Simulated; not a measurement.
Entries from a set of simulations; values are calculated unless marked as measured.

I(V) of Ag(111) / 5.25 Å vacuum / Ag(111). The cell holds 22 atoms: 22 Ag. Its edges and angles: a = 2.889 Å, b = 2.889 Å, c = 66.433 Å, α = 90.0°, β = 90.0°, γ = 120.0°. It derives from Ag. Regions: left lead, 11 atoms (11 Ag); right lead, 11 atoms (11 Ag). Vacuum lies along c. The calculation used plane-wave DFT, PBE, PAW files; density and current solved under bias between two reservoirs (Landauer), atoms on ideal sites (and 1 further level or step), with cutoff 420 eV, 8×8×1 k-mesh, Fermi-Dirac occupations, smearing width 0.1 eV, left face Ag(111), right face Ag(111), gap 5.25 A, plane to plane in one of its runs. The conductance at 0 V is 4.3e13 S/m² and the current density at 0.3 V is 1.27e13 A/m². The current density at 0.6 V is 2.43e13 A/m² and the current density at 1 V is 3.42e13 A/m². The current density at 1.5 V is 4.60e13 A/m², the current density at 2 V is 5.34e13 A/m² and the voltage drop at 2 V is 1.94 V. It took 2 runs, 7.6 min in all on 4 threads of Intel Xeon Platinum 8259CL at 2.50GHz (Skylake/Cascade Lake), shared host (the runs of this entry). The junction passes 5.3e13 A/m² at 2 V and has a conductance of 4.3e13 S/m² at 0 V. With 0.040 G0 per surface cell the junction is in the tunnelling regime. The program's warnings: xc potential rough in thin density.

[Hosts, paths, dates, database ids (printed as entryN), source tags and the programs' standing remarks are cut or masked in the printed files.]
